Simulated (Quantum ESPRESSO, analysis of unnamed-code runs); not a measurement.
Some values are withheld and marked by numbers in brackets.

**CaO (Fm-3m):Be_Ca (0), modes by finite differences (Quantum ESPRESSO)**

The cell holds 64 atoms: 31 Ca, 32 O and 1 Be. Its edges and angles: a = 9.661 Å, b = 9.661 Å, c = 9.661 Å, α = 90.0°, β = 90.0°, γ = 90.0°. It derives from CaO. Nearest the centre at fractional (0.500, 0.500, 0.500): Be57 at 1.00 Å, O61 at 2.05 Å, O62 at 2.05 Å, O31 at 2.06 Å, O63 at 2.66 Å, O53 at 2.66 Å, O46 at 2.66 Å, Ca51 at 3.33 Å.

* method: Quantum ESPRESSO plane-wave DFT, PBE, GBRV 1.5 PBE potentials; relaxation of all atoms of a defect supercell at fixed charge in a uniform background (and 2 further levels or steps)
* program: Quantum ESPRESSO 7.5 and analysis of the unnamed code runs 0.2.0
* settings of one run: cutoff 612.256 eV, 261 bands, valence O: 6.0, Be: 4.0, Ca: 10.0 e, potential kinds O: us, Be: us, Ca: us
* cost: 43 runs, 85 min in all on 4 MPI ranks of Arm Neoverse V1, shared host (the runs of this entry)
* notes: Limits: harmonic modes at zero temperature, one cell at the zone centre, and PBE’s own bond lengths, which move frequencies by a few per cent; hydrogen in a bridge or a short hydrogen bond is strongly anharmonic, and modes on the outer displaced atoms depend on the cut.
* atoms displaced: 7
* highest modes: [1]
* highest mode lies on: [2]

Fill in the bracketed values.

[1] highest modes (Ca31BeO32 (Be_Ca)): 748 (2 modes), 593, 559, 429 (2 modes) cm⁻¹. The highest mode lies at 748 cm⁻¹, with a share of 0.82 on Be57.
[2] highest mode lies on (Ca31BeO32 (Be_Ca)): Be57, share 0.82. The highest mode lies at 748 cm⁻¹, with a share of 0.82 on Be57.

[Hosts, paths, dates, database ids (printed as entryN), source tags and the programs' standing remarks are cut or masked in the printed files.]
